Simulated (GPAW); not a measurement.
# ethane-1,2-diamine between two Au chains: converging a transmission, part 5 of 6

Wanted: a convergence study of zero-bias transport through ethane-1,2-diamine between two Au chains, with run times.

GPAW 26.7.0; GPAW LCAO, PAW setups; Landauer transmission from Green's functions with principal layers (ASE), zero bias.

So far, conductance (G₀): step 2 (the reference run) 0.0461; step 13 (k-points along the lead 2) 0.0459; step 14 (k-points along the lead 4) 0.0464; step 16 (k-points along the lead 30) 0.0461; step 18 (another cell) 0.0559.

## (19) Varying the width of the vacuum box

The cell differs from the one that the last finished run ended in (a 5.000 → 6.000 Å, b 5.000 → 6.000 Å).

File run.py:

```python
import json
import numpy as np
from ase import Atoms
from ase.transport.calculators import TransportCalculator
from gpaw import GPAW, FermiDirac
from gpaw.lcao.tools import get_lcao_hamiltonian
from scipy.linalg import eigh

# The junction with lead layers at both ends, along the third cell vector
device = Atoms(
    ['Au', 'Au', 'Au', 'Au', 'Au', 'N', 'H', 'H', 'H', 'H', 'C', 'C', 'H', 'H', 'H', 'H', 'N', 'Au', 'Au', 'Au', 'Au', 'Au'],
    positions=[
        [3.00000, 3.00000, 1.30000],
        [3.00000, 3.00000, 3.90000],
        [3.00000, 3.00000, 6.50000],
        [3.00000, 3.00000, 9.10000],
        [3.00000, 3.00000, 11.70000],
        [2.53658, 3.00000, 13.65585],
        [1.92217, 3.81360, 13.68303],
        [1.92218, 2.18639, 13.68304],
        [4.04958, 3.88161, 14.79225],
        [4.04958, 2.11842, 14.79226],
        [3.40002, 3.00001, 14.83468],
        [2.59999, 3.00002, 16.15021],
        [1.95042, 2.11843, 16.19263],
        [1.95044, 3.88162, 16.19263],
        [4.07783, 2.18640, 17.30185],
        [4.07783, 3.81361, 17.30186],
        [3.46343, 3.00000, 17.32904],
        [3.00000, 3.00000, 19.28489],
        [3.00000, 3.00000, 21.88489],
        [3.00000, 3.00000, 24.48489],
        [3.00000, 3.00000, 27.08489],
        [3.00000, 3.00000, 29.68489]],
    cell=[[6.0, 0.0, 0.0], [0.0, 6.0, 0.0], [0.0, 0.0, 30.98489]],
    pbc=True)

# One principal layer of the lead: the first 3 atoms of the device
lead = Atoms(
    ['Au', 'Au', 'Au'],
    positions=[
        [3.00000, 3.00000, 1.30000],
        [3.00000, 3.00000, 3.90000],
        [3.00000, 3.00000, 6.50000]],
    cell=[[6.0, 0.0, 0.0], [0.0, 6.0, 0.0], [0.0, 0.0, 7.8]],
    pbc=True)

settings = dict(mode='lcao', basis='dzp', xc='PBE', h=0.18,
                occupations=FermiDirac(0.1), maxiter=250,
                mixer=dict(beta=0.1, nmaxold=8, weight=100.0),
                convergence=dict(density=0.0001))
energies = np.arange(-2, 2 + 1e-9, 0.05)
eta = 0.0001
n1, n2 = 1, 1
# k and -k transmit alike, so half of the mesh across the current serves
mesh = [(i, j) for i in range(n1) for j in range(n2) if (i, j) <= (-i % n1, -j % n2)]
weights = np.array([1 if (i, j) == (-i % n1, -j % n2) else 2 for i, j in mesh]) / (n1 * n2)

# [... helper functions left out ...]
fermi_lead = ground_state(lead, (1, 1, 15), 'lead.txt')
fermi_device = ground_state(device, (1, 1, 3), 'device.txt')
# [... loop over the mesh left out, but for ...]
        # Shift the lead onto the potential of the device's first layer
        shift = ((H[:, 0, 0] - H0[:, 0, 0]) / S0[0, 0]).real.mean()
# [...]
kT = 8.617333e-5 * 500
bias = [0.1, 0.2, 0.5, 1.0, 1.5, 2.0]
# [... integrals and printing left out ...]
```

Started as:

```sh
$ OMP_NUM_THREADS=1 OPENBLAS_NUM_THREADS=2 python run.py
```

What it wrote:

```text
basis functions: device 242, principal layer 45
Fermi level: lead -3.3874 eV, device -2.2422 eV; lead shifted by 0.0097 eV
largest coupling past the next layer 2.46e-07 eV, largest misfit of the first layer 0.065 eV
  E-E_F (eV)   T (one spin)  [channel counts left out]
    -2.000    1.1473e-02
    -1.950    1.3809e-02
    -1.900    1.6001e-02
    -1.850    1.8039e-02
    -1.800    1.9933e-02
    -1.750    2.1700e-02
    -1.700    2.3363e-02
    -1.650    2.4947e-02
    -1.600    2.6479e-02
    -1.550    2.7991e-02
    -1.500    2.9517e-02
    -1.450    3.1100e-02
    -1.400    3.2798e-02
    -1.350    3.4692e-02
    -1.300    3.6921e-02
    -1.250    3.9764e-02
[...]
1.650    6.9789e-04
     1.700    2.7875e-03
     1.750    3.4542e-02
     1.800    1.7116e-01
     1.850    5.5295e-01
     1.900    9.5082e-01
     1.950    9.7342e-01
     2.000    8.7462e-01
conductance at 500 K: 0.053458 G0 a cell; thermopower 17.85 uV/K
current from the zero-bias T(E) at 0.1 V: 0.41532 uA
current from the zero-bias T(E) at 0.2 V: 0.83607 uA
current from the zero-bias T(E) at 0.5 V: 2.0916 uA
current from the zero-bias T(E) at 1.0 V: 3.8837 uA
current from the zero-bias T(E) at 1.5 V: 5.4654 uA
current from the zero-bias T(E) at 2.0 V: 6.9324 uA
```

Run time: 38 s. Hardware: 2 threads of Intel Xeon 6975P-C (Granite Rapids), shared host; peak memory 0.82 GiB.

Numbers from this step:

```yaml
conductance: 0.05346 G₀
largest_misfit_of_the_first_principal_layer: 0.06459 eV
shift_that_aligns_the_lead: 0.009703 eV
transmission_at_the_fermi_level_one_spin: 0.05197
```

One spin. Table of transmission, zone mean by energy, zero at the Fermi level:

energy (eV), transmission, zone mean and a bar:
```
    -2.00      0.011 
    -1.90      0.016 
    -1.80      0.020 #
    -1.70      0.023 #
    -1.55      0.028 #
    -1.45      0.031 #
    -1.35      0.035 #
    -1.25      0.040 #
    -1.15      0.047 #
    -1.05      0.041 #
    -0.90      0.040 #
    -0.80      0.042 #
    -0.70      0.044 #
    -0.60      0.046 #
    -0.50      0.048 #
    -0.40      0.051 #
    -0.25      0.060 ##
    -0.15      0.070 ##
    -0.05      0.056 ##
     0.00      0.052 ##
     0.05      0.049 #
     0.15      0.044 #
     0.25      0.041 #
     0.40      0.038 #
     0.50      0.037 #
     0.60      0.036 #
     0.70      0.036 #
     0.80      0.034 #
     0.90      0.034 #
     1.05      0.033 #
     1.15      0.032 #
     1.25      0.030 #
     1.35      0.027 #
     1.45      0.021 #
     1.55      0.012 
     1.70      0.003 
     1.80      0.171 #####
     1.90      0.951 #############################
     1.95      0.973 ##############################
     2.00      0.875 ###########################
```

Not self-consistent under bias; the bias window is split evenly. Table of current through one cell, from the zero-bias transmission by bias:

```
bias (V)  current through one cell, from the zero-bias transmission (μA)
   0.100                                                           0.415
   0.200                                                           0.836
   0.500                                                            2.09
   1.000                                                            3.88
   1.500                                                            5.47
   2.000                                                            6.93
```

The conductance, 0.0535 G₀, lies 16 % above that of the base run.

## (20) Width of the vacuum box, box 7.5 Å

The cell differs from the one that the last finished run ended in (a 6.000 → 7.500 Å, b 6.000 → 7.500 Å).

File run.py:

```python
import json
import numpy as np
from ase import Atoms
from ase.transport.calculators import TransportCalculator
from gpaw import GPAW, FermiDirac
from gpaw.lcao.tools import get_lcao_hamiltonian
from scipy.linalg import eigh

# The junction with lead layers at both ends, along the third cell vector
device = Atoms(
    ['Au', 'Au', 'Au', 'Au', 'Au', 'N', 'H', 'H', 'H', 'H', 'C', 'C', 'H', 'H', 'H', 'H', 'N', 'Au', 'Au', 'Au', 'Au', 'Au'],
    positions=[
        [3.75000, 3.75000, 1.30000],
        [3.75000, 3.75000, 3.90000],
        [3.75000, 3.75000, 6.50000],
        [3.75000, 3.75000, 9.10000],
        [3.75000, 3.75000, 11.70000],
        [3.28658, 3.75000, 13.65585],
        [2.67217, 4.56360, 13.68303],
        [2.67218, 2.93639, 13.68304],
        [4.79958, 4.63161, 14.79225],
        [4.79958, 2.86842, 14.79226],
        [4.15002, 3.75001, 14.83468],
        [3.34999, 3.75002, 16.15021],
        [2.70042, 2.86843, 16.19263],
        [2.70044, 4.63162, 16.19263],
        [4.82783, 2.93640, 17.30185],
        [4.82783, 4.56361, 17.30186],
        [4.21343, 3.75000, 17.32904],
        [3.75000, 3.75000, 19.28489],
        [3.75000, 3.75000, 21.88489],
        [3.75000, 3.75000, 24.48489],
        [3.75000, 3.75000, 27.08489],
        [3.75000, 3.75000, 29.68489]],
    cell=[[7.5, 0.0, 0.0], [0.0, 7.5, 0.0], [0.0, 0.0, 30.98489]],
    pbc=True)

# One principal layer of the lead: the first 3 atoms of the device
lead = Atoms(
    ['Au', 'Au', 'Au'],
    positions=[
        [3.75000, 3.75000, 1.30000],
        [3.75000, 3.75000, 3.90000],
        [3.75000, 3.75000, 6.50000]],
    cell=[[7.5, 0.0, 0.0], [0.0, 7.5, 0.0], [0.0, 0.0, 7.8]],
    pbc=True)

settings = dict(mode='lcao', basis='dzp', xc='PBE', h=0.18,
                occupations=FermiDirac(0.1), maxiter=250,
                mixer=dict(beta=0.1, nmaxold=8, weight=100.0),
                convergence=dict(density=0.0001))
energies = np.arange(-2, 2 + 1e-9, 0.05)
eta = 0.0001
n1, n2 = 1, 1
# k and -k transmit alike, so half of the mesh across the current serves
mesh = [(i, j) for i in range(n1) for j in range(n2) if (i, j) <= (-i % n1, -j % n2)]
weights = np.array([1 if (i, j) == (-i % n1, -j % n2) else 2 for i, j in mesh]) / (n1 * n2)

# [... helper functions left out ...]
fermi_lead = ground_state(lead, (1, 1, 15), 'lead.txt')
fermi_device = ground_state(device, (1, 1, 3), 'device.txt')
# [... loop over the mesh left out, but for ...]
        # Shift the lead onto the potential of the device's first layer
        shift = ((H[:, 0, 0] - H0[:, 0, 0]) / S0[0, 0]).real.mean()
# [...]
kT = 8.617333e-5 * 500
bias = [0.1, 0.2, 0.5, 1.0, 1.5, 2.0]
# [... integrals and printing left out ...]
```

What it wrote:

```text
basis functions: device 242, principal layer 45
Fermi level: lead -4.1547 eV, device -3.0462 eV; lead shifted by -0.0044 eV
largest coupling past the next layer 2.46e-07 eV, largest misfit of the first layer 0.074 eV
  E-E_F (eV)   T (one spin)  [channel counts left out]
    -2.000    6.3535e-03
    -1.950    8.5610e-03
    -1.900    1.0805e-02
[...]
1.950    5.0318e-02
     2.000    5.2849e-02
conductance at 500 K: 0.047389 G0 a cell; thermopower 17.58 uV/K
current from the zero-bias T(E) at 0.1 V: 0.3682 uA
current from the zero-bias T(E) at 0.2 V: 0.742 uA
current from the zero-bias T(E) at 0.5 V: 1.8922 uA
current from the zero-bias T(E) at 1.0 V: 3.6381 uA
current from the zero-bias T(E) at 1.5 V: 5.0975 uA
current from the zero-bias T(E) at 2.0 V: 6.4077 uA
```

The job ended after 41 s (2 threads; peak memory 1 GiB).

One spin. Transmission, zone mean against energy, zero at the Fermi level:

```
energy (eV)  transmission, zone mean
      -2.00                  0.00635
      -1.90                   0.0108
      -1.80                   0.0150
      -1.70                   0.0188
      -1.55                   0.0240
      -1.45                   0.0274
      -1.35                   0.0314
      -1.25                   0.0373
      -1.15                   0.0502
      -1.05                   0.0365
      -0.90                   0.0343
      -0.80                   0.0358
      -0.70                   0.0388
      -0.60                   0.0436
      -0.50                   0.0495
      -0.40                   0.0550
      -0.25                   0.0624
      -0.20                   0.0655
      -0.15                   0.0636
      -0.05                   0.0498
       0.00                   0.0463
       0.05                   0.0435
       0.15                   0.0395
       0.25                   0.0367
       0.40                   0.0341
       0.50                   0.0330
       0.60                   0.0323
       0.70                   0.0320
       0.80                   0.0322
       0.90                   0.0317
       1.05                   0.0323
       1.15                   0.0329
       1.25                   0.0337
       1.35                   0.0348
       1.45                   0.0362
       1.55                   0.0379
       1.70                   0.0413
       1.80                   0.0443
       1.90                   0.0481
       2.00                   0.0528
```

The conductance, 0.0474 G₀, lies 2.8 % above that of the base run.

(Continued in part 6 of 6.)

[Logs are printed without paths, hosts, clocks, repeated set-up lines and the standing remarks that a program may print on its own settings, such as how far it seeks lower states.]

[Hosts, paths, dates, database ids (printed as entryN), source tags and the programs' standing remarks are cut or masked in the printed files.]
